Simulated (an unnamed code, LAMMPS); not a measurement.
# Liquid aqueous FeCl2 at 298 K (168 atoms): a short ab initio trajectory, part 3 of 3

How do the atoms of liquid aqueous FeCl2 at 298 K (168 atoms) move, and what local order do they keep?

unnamed code; Kohn-Sham DFT, RPBE, PAW (set soft_2), plane waves.

The cell: 55 O, 110 H, 1 Fe and 2 Cl. The network of contacts between molecules at the start is that of the classical potential that made the cell. The functional has no dispersion term. The density was typed from a rule of thumb and may lie off the real one at this temperature. Without a Hubbard term or exact exchange, open shells on Fe are likely too delocalised.

So far, density (g/cm³): step 5 (structure statistics late in the run) 1.10.

**6. Single point at the last frame**

The last frame is solved once more, with the analyses that the dynamics left out.

input.yaml

```yaml
crystal:
  lattice:
    - [11.8865, 0.0, 0.0]
    - [0.0, 11.8865, 0.0]
    - [0.0, 0.0, 11.8865]
  atoms:
    - { symbol: O, position: [0.91614, 0.62134, 0.70409] }
    - { symbol: H, position: [0.92853, 0.68638, 0.75137] }
    - { symbol: H, position: [0.85295, 0.58422, 0.74071] }
    - { symbol: O, position: [0.26645, 0.83828, 0.40835] }
    - { symbol: H, position: [0.24243, 0.8232, 0.48595] }
    - { symbol: H, position: [0.24266, 0.77638, 0.35959] }
    - { symbol: O, position: [0.47912, 0.17549, 0.2694] }
    - { symbol: H, position: [0.50609, 0.21187, 0.33964] }
    - { symbol: H, position: [0.4017, 0.19828, 0.25417] }
    - { symbol: O, position: [0.91646, 0.28183, 0.89265] }
    - { symbol: H, position: [0.96224, 0.3433, 0.85523] }
    - { symbol: H, position: [0.95194, 0.21287, 0.87788] }
    - { symbol: O, position: [0.42294, 0.07045, 0.85531] }
    - { symbol: H, position: [0.41082, 0.15009, 0.84826] }
    - { symbol: H, position: [0.41686, 0.03676, 0.78245] }
    - { symbol: O, position: [0.64471, 0.11363, 0.91941] }
    - { symbol: H, position: [0.70245, 0.06763, 0.87566] }
    - { symbol: H, position: [0.56956, 0.09386, 0.89488] }
    - { symbol: O, position: [0.30316, 0.32877, 0.18995] }
    - { symbol: H, position: [0.36162, 0.37245, 0.14157] }
    - { symbol: H, position: [0.26563, 0.38434, 0.2313] }
    - { symbol: O, position: [0.69692, 0.31892, 0.82345] }
    - { symbol: H, position: [0.64645, 0.2588, 0.84103] }
    - { symbol: H, position: [0.77089, 0.28162, 0.81676] }
    - { symbol: O, position: [0.94534, 0.05059, 0.08589] }
    - { symbol: H, position: [0.87991, 0.00269, 0.10647] }
    - { symbol: H, position: [0.95726, 0.05733, 0.00634] }
    - { symbol: O, position: [0.65848, 0.99453, 0.6319] }
    - { symbol: H, position: [0.68676, 0.93914, 0.68615] }
    - { symbol: H, position: [0.71992, 0.03874, 0.59842] }
    - { symbol: O, position: [0.63651, 0.80725, 0.40077] }
    - { symbol: H, position: [0.70519, 0.82644, 0.44391] }
    [... 130 atom lines left out ...]
    - { symbol: O, position: [0.30597, 0.42585, 0.51986] }
    - { symbol: H, position: [0.35074, 0.44254, 0.44749] }
    - { symbol: H, position: [0.35124, 0.42433, 0.58624] }
    - { symbol: Fe, position: [0.06327, 0.0699, 0.23463], spin: 4.0 }
    - { symbol: Cl, position: [0.05642, 0.06686, 0.86881] }
    - { symbol: Cl, position: [0.1701, 0.66719, 0.21164] }
magnetization:
  spin_polarized: true
kpoints:
  mp_grid: { grid: [1, 1, 1] }
hamiltonian:
  xc: rpbe
scf:
  occupations: { method: fermi_dirac, width: 0.05 }
  lower_state_search: "off"
output:
  forces: true
  stress: true
  populations: intrinsic
  dos:
    method: { smearing: { sigma: 0.08 } }
    de: 0.1
    projected: { site_lists: { Cl: [Cl], Fe: [Fe], H: [H], O: [O] } }
  eigenvalues: true
  write_density: true
  write_potential: true
  volumetric_format: npy
```

Run with:

```bash
$ dft run input.yaml --threads 8 --pin off --max-ram 15872MiB --backend cpu --events-out ev --progress --plain --runs-dir out
```

Numbers of over 12 decimals in the logs are rounded to 6 here.

What it wrote:

```text
[...]
Crystal: 168 atoms, lattice volume = 1679.430 Å³
Basis set: ecut = 420 eV, 32795 PW (Γ), exchange–correlation on 160×160×160 points (8 copies of the dense FFT grid, shifted against one another)
Bands: 405, of which v1, the nominal top of the filled ones, is band 235 counted from 1 (234 counted from 0)
Symmetry: 1 space group operations
[...]
k-points: 1
[... 12 lines on functional and potentials left out ...]
Starting moments: Σ|m| = 4 μB on 1 of 168 sites
[...]
SCF iter   1: F=—  HF=-39846.819195 eV  |F-HF|=—  |Δ(HF+E_count)|=         —  Δρ=1.12e-1 (↑6.17e-2 ↓1.12e-1)  dr2=5.68e2  dr2_m=1.99e1  M=0.019 μB ∫|m|=0.293 μB  β_m=0.30  ethr=3.10e-3  ⟨swp⟩=7.0  Hψ=4203  notcnv=0  defer=157
[...]
SCF iter  23: F=-39741.143147 eV  HF=-39741.143147 eV  |F-HF|=1.71e-8  |Δ(HF+E_count)|=   1.66e-8  Δρ=1.56e-6 (↑7.84e-7 ↓1.56e-6)  dr2=3.43e-8  dr2_m=8.86e-9  M=4.000 μB ∫|m|=4.057 μB  ethr=2.13e-11  ⟨swp⟩=7.0  Hψ=3863  notcnv=0
SCF 1 converged in 23 iterations: F = -39741.143147 eV  dr2 = 3.43e-8
[...]
WARN: The input density's exchange-correlation potential varies sharply where the density is thin. Do not read a vacuum level from v_tot or v_xc, or from such a field of the output density. On a cell that repeats whose density bears no net charge and no dipole along the vacuum's axis use v_es (v_loc + v_h of the components); [...]
SCF converged after 23 iterations
Magnetization: 4.0000 μB (237.0000 up, 233.0000 down)
Absolute magnetization: 4.0567 μB (∫|ρ↑−ρ↓|, with the PAW one-centre terms)
[...]
Per-site moments (μB) at R_I (Å): [(1.8991030909648264e-6, 0.398913), (-3.074823931364534e-7, 0.398913), (-1.3343555320525093e-7, 0.401699), (0.00019261, 0.403586), (-7.681448923336894e-7, [...]
Free energy (F): -39741.143147 eV
[...]
Internal energy: -39741.141436 eV  (E = F + TS)
E sigma→0 (E₀):  -39741.142292 eV
Entropy (-TS):   -0.001711 eV (-0.010 meV/atom)
Fermi energy:    1.238079 eV
[...]
--- Forces (eV/Å), atoms counted from 1 ---
  atom   1  O      0.57393182     0.08511619     0.13261588
  atom   2  H     -0.12775514     0.42686656    -0.05792205
  atom   3  H     -0.60915554    -0.39204645     0.54798047
  atom   4  O      0.60877293     0.68683039    -0.38599115
  atom   5  H     -0.30980032    -0.61259611    -0.38133587
  atom   6  H     -0.18942774     0.05558106     0.27457679
  atom   7  O      0.13615412    -0.29690919     0.03290082
  atom   8  H     -0.24439859    -0.11768599    -0.34072191
  atom   9  H      0.07941580     0.44181476     0.05135668
  atom  10  O     -0.63246361     2.81262927    -0.29851862
  atom  11  H     -0.51973711    -0.74842362     0.53789313
  atom  12  H      1.19633725    -1.80707152    -0.39471105
  atom  13  O      0.52918378    -0.68876833     1.63318627
  atom  14  H     -0.19817985     0.93314991    -0.56127295
[...]
atom 167  Cl     0.22454967    -0.14902138    -0.39356724
  atom 168  Cl    -0.22252105    -0.54259053    -0.12393824
  max |Σ_I F_I| component: 5.67e-6 eV/Å
--- Stress (GPa, compression-positive) ---
        2.369055       0.084653      -0.094453
        0.084636       1.477382       0.485103
       -0.094438       0.485099       2.367692
  P = ⅓ Tr σ = 2.0714 GPa (20.714 kbar)
--- Band table (eV) ---
[...]
--- intrinsic populations: 168 sites ---
  site symbol       q [e]    m [muB]
     0      O      6.7189     0.0000
     1      H      0.6096     0.0000
     2      H      0.6095     0.0000
[...]
167     Cl      7.5731     0.0005
  spilling = 0.000000 (of n_electrons = 470.000000)
```

Wall time 51 s (8 threads of Arm Neoverse V2, shared host); peak memory 3.7 GiB; 6.5 min of CPU time.

The program notes that the exchange-correlation potential is rough where the density is thin.

Read from the output:

* free energy: -39741.1431 eV
* free energy per atom: -236.5544 eV/atom
* SCF cycles: 23
* pressure: 2.071 GPa
* r.m.s. force component: 0.7893 eV/Å
* longest force: 3.933 eV/Å
* Fermi energy: 1.238 eV
* gap (highest filled to lowest empty level): 0.6119 eV
* total moment: 4 μB
* absolute moment: 4.057 μB

Neighbours are counted within 1.21 Å (H-O), 2.63 Å (O-Fe), the cutoffs taken from the dynamics.

Length of the force by element and coordination:

| element | coordination | atoms | mean length of the force (eV/Å) | spread | least | most |
| --- | --- | --- | --- | --- | --- | --- |
| Cl | all | 2 | 0.538 | 0.0612 | 0.477 | 0.599 |
| Fe | all | 1 | 1.34 | 0 | 1.34 | 1.34 |
| H | all | 110 | 0.989 | 0.564 | 0.181 | 2.46 |
| O | all | 55 | 1.52 | 0.87 | 0.155 | 3.93 |
| O | 2 | 49 | 1.56 | 0.876 | 0.155 | 3.93 |
| O | 3 | 6 | 1.23 | 0.761 | 0.319 | 2.50 |

Intrinsic-atomic-orbital charges by element and coordination:

| element | coordination | atoms | mean charge (e) | spread | least | most |
| --- | --- | --- | --- | --- | --- | --- |
| Cl | all | 2 | -0.558 | 0.0149 | -0.573 | -0.543 |
| Fe | all | 1 | 1.31 | 0 | 1.31 | 1.31 |
| H | all | 110 | 0.383 | 0.0121 | 0.355 | 0.413 |
| O | all | 55 | -0.770 | 0.0267 | -0.830 | -0.707 |
| O | 2 | 49 | -0.766 | 0.0254 | -0.830 | -0.707 |
| O | 3 | 6 | -0.802 | 0.0118 | -0.821 | -0.785 |

Magnetic moments by element and coordination:

| element | coordination | atoms | mean moment (μB) | spread | least | most |
| --- | --- | --- | --- | --- | --- | --- |
| Cl | all | 2 | 6.0e-4 | 1.0e-4 | 4.0e-4 | 7.0e-4 |
| Fe | all | 1 | 3.37 | 0 | 3.37 | 3.37 |
| H | all | 110 | 1.0e-4 | 3.0e-4 | 0 | 0.0014 |
| O | all | 55 | 0.0016 | 0.0046 | 0 | 0.0208 |
| O | 2 | 49 | 0 | 1.0e-4 | 0 | 4.0e-4 |
| O | 3 | 6 | 0.0142 | 0.0042 | 0.0095 | 0.0208 |

Density of states as counts of states in windows of 1 eV (from the Fermi level), total and the larger projections:

| from (eV) | to (eV) | total up | total down | O p | H s | O s |
| --- | --- | --- | --- | --- | --- | --- |
| -10 | -9 | 27.9 | 28.0 | 38.9 | 15.8 | 0.1 |
| -9 | -8 | 1.5 | 1.2 | 2.0 | 0.4 | 0.2 |
| -8 | -7 | 11.1 | 11.0 | 16.9 | 2.2 | 2.2 |
| -7 | -6 | 23.8 | 24.0 | 38.5 | 3.4 | 4.5 |
| -6 | -5 | 18.3 | 17.6 | 31.0 | 1.3 | 2.6 |
| -5 | -4 | 35.9 | 35.8 | 67.7 | 0.5 | 0.5 |
| -4 | -3 | 26.9 | 26.1 | 41.9 | 0.3 | 0.1 |
| -3 | -2 | 3.6 | 0.6 | 1.9 | 0.0 | 0.1 |
| -2 | -1 | 0.1 | 0.0 | 0.0 | 0.0 | 0.0 |
| -1 | 0 | 0.0 | 1.0 | 0.0 | 0.0 | 0.0 |
| 0 | 1 | 0.0 | 2.0 | 0.1 | 0.0 | 0.0 |
| 1 | 2 | 1.0 | 3.0 | 0.2 | 1.3 | 0.5 |
| 2 | 3 | 5.3 | 5.2 | 0.8 | 6.1 | 1.8 |
| 3 | 4 | 7.9 | 7.4 | 1.3 | 8.0 | 2.1 |
| 4 | 5 | 12.2 | 12.2 | 2.0 | 11.8 | 2.7 |

The curve was stored every 0.10 eV, coarse against its broadening of 0.08 eV, so these counts are rough.

Between -26 and -10 eV lie 168 more states.

The levels nearest the highest filled one (over half full), pooled over k-points and spins:

| level less the highest filled one (eV) | occupation |
| --- | --- |
| -2.68 | 1 |
| -2.66 | 1 |
| -2.17 | 1 |
| -1.93 | 1 |
| -1.77 | 1 |
| 0 | 0.998 |
| 0.612 | 0.002 |
| 0.705 | 0 |
| 1.53 | 0 |
| 1.64 | 0 |
| 1.65 | 0 |
| 2.02 | 0 |

Spin density in the ac plane at fractional y = 0.057, with atoms of O and H and Fe and Cl within 0.2 Å of it.

Values in e/Å³, 13 rows by 16 columns, each cell a mean:
```
0.0 0.0 0.0 0.0 0.0 0.0 0.0 0.0 0.0 0.0 0.0 0.0 0.0 0.0 0.0 0.0
0.0 0.0 0.0 0.0 0.0 0.0 0.0 0.0 0.0 0.0 0.0 0.0 0.0 0.0 0.0 0.0
0.0 0.0 0.0 0.0 0.0 0.0 0.0 0.0 0.0 0.0 0.0 0.0 0.0 0.0 0.0 0.0
0.0 0.0 0.0 0.0 0.0 0.0 0.0 0.0 0.0 0.0 0.0 0.0 0.0 0.0 0.0 0.0
0.0 0.0 0.0 0.0 0.0 0.0 0.0 0.0 0.0 0.0 0.0 0.0 0.0 0.0 0.0 0.0
0.0 0.0 0.0 0.0 0.0 0.0 0.0 0.0 0.0 0.0 0.0 0.0 0.0 0.0 0.0 0.0
0.0 0.0 0.0 0.0 0.0 0.0 0.0 0.0 0.0 0.0 0.0 0.0 0.0 0.0 0.0 0.0
0.0 0.0 0.0 0.0 0.0 0.0 0.0 0.0 0.0 0.0 0.0 0.0 0.0 0.0 0.0 0.0
0.1 0.1 0.0 0.0 0.0 0.0 0.0 0.0 0.0 0.0 0.0 0.0 0.0 0.0 0.0 0.0
1.3 2.3 0.1 0.0 0.0 0.0 0.0 0.0 0.0 0.0 0.0 0.0 0.0 0.0 0.0 0.0
0.8 1.1 0.0 0.0 0.0 0.0 0.0 0.0 0.0 0.0 0.0 0.0 0.0 0.0 0.0 0.0
0.0 0.0 0.0 0.0 0.0 0.0 0.0 0.0 0.0 0.0 0.0 0.0 0.0 0.0 0.0 0.0
0.0 0.0 0.0 0.0 0.0 0.0 0.0 0.0 0.0 0.0 0.0 0.0 0.0 0.0 0.0 0.0
```
Columns run along a (11.9 Å), rows up along c (11.9 Å). Atoms in or near the plane, at fractional coordinates: O at (0.42, 0.86), H at (0.70, 0.88), O at (0.95, 0.09), H at (0.96, 0.01), H at (0.46, 0.35), H at (0.92, 0.58), O at (0.20, 0.35), Fe at (0.06, 0.23), Cl at (0.06, 0.87).

Valence density in the ac plane at fractional y = 0.057, with atoms of O and H and Fe and Cl within 0.2 Å of it. It is the smooth field of the valence electrons, not physical close to the nuclei.

Ten steps, logarithmic in the rise over the least value, from '0' (0 e/Å³) to '9' (20 e/Å³), each cell a mean:
```
111100000000000000012221000000122
344321000000122210123432100000012
444431000001466521123343200000012
444431000001477631011122100000012
334320000001355410000000000000001
111100000000123100000000000000000
011000000000011000000000000000000
012100000000122110001221000011000
122210000000133311012333211233210
122210000000123210001233312355431
011100000000011100000011101233321
000000000000000000000000000011100
000000000000000000000000000000000
000012321000001110000000000000000
000125663100012321000000000000000
000136774100012320000000000000000
134324542100001110000000000000001
489731110000000000000000000000001
589841000000000000000001000000001
256420000000000000000011100000111
211000000000000000000011100012454
310000100000000000000000000014676
310000000000000000000000000013565
200000000000000000000000000001344
```
Columns run along a (11.9 Å), rows up along c (11.9 Å). Atoms in or near the plane, at fractional coordinates: O at (0.42, 0.86), H at (0.70, 0.88), O at (0.95, 0.09), H at (0.96, 0.01), H at (0.46, 0.35), H at (0.92, 0.58), O at (0.20, 0.35), Fe at (0.06, 0.23), Cl at (0.06, 0.87).

Mean intrinsic-atomic-orbital charges: Cl -0.56, Fe +1.31, H +0.38, O -0.77 e. The cell holds a total moment of 4.00 μB.

The surroundings of O49, which bears the longest force, nearest first, numbered as they follow in the input and with coordinates relative to it.

| atom | x | y | z | distance (Å) | bonds | intrinsic-atomic-orbital charge (e) | moment (μB) | Fx | Fy | Fz (eV/Å) |
| --- | --- | --- | --- | --- | --- | --- | --- | --- | --- | --- |
| O49 | 0.00 | 0.00 | 0.00 | 0.00 | 2 | -0.76 | 0.00 | -1.62 | 1.12 | 3.40 |
| H51 | -0.13 | -0.16 | -0.92 | 0.94 | 1 | 0.38 | 0.00 | -0.54 | -0.48 | -2.00 |
| H50 | -0.93 | 0.26 | 0.40 | 1.05 | 1 | 0.37 | 0.00 | 1.86 | -0.68 | -0.81 |
| H53 | 1.20 | 1.38 | -0.16 | 1.83 | 1 | 0.39 | 0.00 | -0.63 | -0.75 | 0.31 |
| H128 | 0.24 | -1.75 | 0.59 | 1.86 | 1 | 0.39 | 0.00 | 0.11 | -0.06 | -0.31 |
| O16 | -0.41 | -0.62 | -2.54 | 2.65 | 2 | -0.75 | 0.00 | 1.95 | -0.33 | -0.68 |
| O127 | 0.81 | -2.56 | 0.55 | 2.74 | 2 | -0.75 | 0.00 | 0.93 | 0.90 | 0.12 |
| O52 | 1.67 | 2.13 | -0.53 | 2.76 | 2 | -0.75 | 0.00 | 0.77 | 0.69 | -0.17 |
| O7 | -2.38 | 0.11 | 1.62 | 2.88 | 2 | -0.76 | 0.00 | 0.14 | -0.30 | 0.03 |
| H54 | 2.06 | 1.81 | -1.38 | 3.07 | 1 | 0.39 | 0.00 | -0.06 | 0.11 | -0.18 |
| H26 | 2.38 | -1.94 | -0.32 | 3.09 | 1 | 0.38 | 0.00 | 0.34 | 0.42 | -0.68 |
| H18 | -1.31 | -0.86 | -2.83 | 3.23 | 1 | 0.38 | 0.00 | -0.50 | -0.68 | -0.42 |
| H8 | -2.06 | 0.55 | 2.46 | 3.25 | 1 | 0.38 | 0.00 | -0.24 | -0.12 | -0.34 |
| H17 | 0.27 | -1.17 | -3.06 | 3.29 | 1 | 0.39 | 0.00 | -1.67 | 0.54 | 0.77 |
| H129 | 0.27 | -3.33 | 0.42 | 3.37 | 1 | 0.38 | 0.00 | -0.82 | -0.30 | 0.09 |
| H111 | 0.95 | 0.39 | 3.30 | 3.45 | 1 | 0.39 | 0.00 | -1.00 | -0.07 | -0.08 |
| O25 | 3.16 | -1.37 | -0.56 | 3.49 | 3 | -0.80 | 0.01 | -0.83 | -0.05 | 2.35 |

The column of bonds counts only the pairs H-O within 1.21 Å, O-Fe within 2.63 Å; other neighbours, such as metal atoms beside each other in a compound, aren't counted, and periodic images can show an atom twice.

**7. Outcome**

```json
{"mean temperature, second half": "327.1 K", "temperature swing, second half": "19.93 K", "slope of the conserved energy against time, by least squares": "0.0813 meV/atom/ps", "free energy per atom": "-236.5544 eV/atom", "pressure": "2.071 GPa", "r.m.s. force component": "0.7893 eV/Å", "gap (highest filled to lowest empty level)": "0.6119 eV", "wall time of the 3 DFT runs": "44 min"}
```

In words: Over the second half of 60 fs the temperature averages 327 K with swings of 20 K r.m.s. The conserved energy stays within 0.24 meV/atom, peak to peak. The run spans 0.06 ps, too short for its means to be equilibrium values. Counting bonds as in the table, all Fe atoms have 6, all H atoms have 1 and 89 % of O atoms have 2 bonded neighbours. The 55 water molecules hold 3.27 hydrogen bonds each to other water on average, with a mean O–O distance of 2.82 Å. The highest filled and lowest empty levels differ by 0.612 eV (at Γ alone); a semilocal functional tends to put such gaps too low. In a disordered cell it changes from sample to sample and from frame to frame. The cell holds a total moment of 4.00 μB.

Caveats: In the spin-polarised runs the search for a state of lower energy was switched off. The network of contacts between molecules at the start is that of the classical potential that made the cell; DFT moved the atoms only locally, and no bond changed. The run was spin polarised, started with a moment on one atom, ending at 4.0 μB in the cell; that starting order needn't be the real material's, and it bears on forces, charges and levels. With open d shells in the cell, the gap can be one between d levels of these ions, not the gap of the host. The pressure of 2.1 GPa is that of one thermal frame at a volume set beforehand, without the kinetic term and with the strain of bonds inside molecules.

Calculation beside experiment:

| quantity | measured | this cell | difference | method of the measurement |
| --- | --- | --- | --- | --- |
| number of O about Fe | 5 | 6 | +20.0 % | EXAFS |

The cell differs from the measured neighbour counts by up to 20.0 %. The network comes from the model that made the cell; DFT moved the atoms only locally, and no bond changed. Our coordination numbers hang on a cutoff, and experiments count neighbours in their own ways.

[Logs are printed without paths, hosts, clocks, repeated set-up lines and the standing remarks that a program may print on its own settings, such as how far it seeks lower states.]

[Hosts, paths, dates, database ids (printed as entryN), source tags and the programs' standing remarks are cut or masked in the printed files.]
